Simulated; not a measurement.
## Te2W monolayer (2H): optical mode 4 E' to A1 single part against strain, fitted and tested on a withheld row

System: Te2W monolayer (2H), 1 W and 2 Te in the cell.

Method: DFT PBEsol, scalar-relativistic, plane waves, PAW; PAW set soft_1. Settings shared by all rows: cutoff 420 eV, 9×9×1 k-mesh. The width is clamped, so the contraction across the strain that a free sheet shows is left out. These are harmonic frequencies at zero temperature: anharmonic shifts, linewidths and thermal expansion are left out. Spin-orbit coupling is left out, which can matter for the heavy elements here. The starting cell was built on a prototype and not taken from a measurement. The PAW files were made for PBE; the program adapts parts of them to the functional of the run, but their partial waves stay those of PBE, an approximation that was not tested in this session. Only the zone centre was solved, so an instability at another wavevector cannot show here.

Optical modes are counted from below at rest and tracked from member to member by their patterns, and modes that stay within 0.3 cm⁻¹ of each other stand once; the cell is clamped and the atoms are relaxed.

The table, with one value held back:

| strain (%) | optical mode 4 E' to A1 single part (cm⁻¹) |
| --- | --- |
| -3 | 200.56 |
| -2 | 199.87 |
| -1 | 199.09 |
| 0 | 198.26 |
| 1 | ? |
| 2 | 196.47 |
| 3 | 195.54 |
| 4 | 194.62 |
| 5 | 193.72 |

Fit the rows given and predict the optical mode 4 E' to A1 single part at strain = 1 %.

**Law.** A mode that keeps its pattern shifts smoothly with strain, linearly at first; a cubic holds the slope and its change. In symbols, ω = c0 + c1 x + c2 x² + c3 x³, x in %, with optical mode 4 E' to A1 single part in cm⁻¹.

**Fit.** Least squares on 8 rows gives c0 = 198.259, c1 = -0.86101, c2 = -0.023071 and c3 = 0.0027357.

| strain (%) | computed | fit | computed − fit |
| --- | --- | --- | --- |
| -3 | 200.56 | 200.561 | -0.001 |
| -2 | 199.87 | 199.867 | 0.003 |
| -1 | 199.09 | 199.094 | -0.004 |
| 0 | 198.26 | 198.259 | 0.001 |
| 2 | 196.47 | 196.467 | 0.003 |
| 3 | 195.54 | 195.542 | -0.002 |
| 4 | 194.62 | 194.621 | -0.001 |
| 5 | 193.72 | 193.719 | 0.001 |

At zero strain the mode shifts by -0.861 cm⁻¹, or -0.434 %, for each percent of strain.

**Prediction.** At strain = 1 % the law predicts 197.378 cm⁻¹. The computed value is 197.38 cm⁻¹, within one unit of its last digit of the prediction. The row lies between fitted rows, so this is an interpolation. The miss is of the size of the rounding of the printed values.

Measured cost of this study's runs, whether or not they are used above (PBEsol, Te2W, 3 atoms, k-mesh 9×9×1, cutoff 420 eV), all on 4 threads of Arm Neoverse V2, shared host:

| run | runs | wall time |
| --- | --- | --- |
| cell relaxation | 2 | 15 to 23 s each |
| DFPT phonons | 9 | 44 to 67 s each |
| relaxation of atoms | 8 | 23 to 26 s each |

[Hosts, paths, dates, database ids (printed as entryN), source tags and the programs' standing remarks are cut or masked in the printed files.]
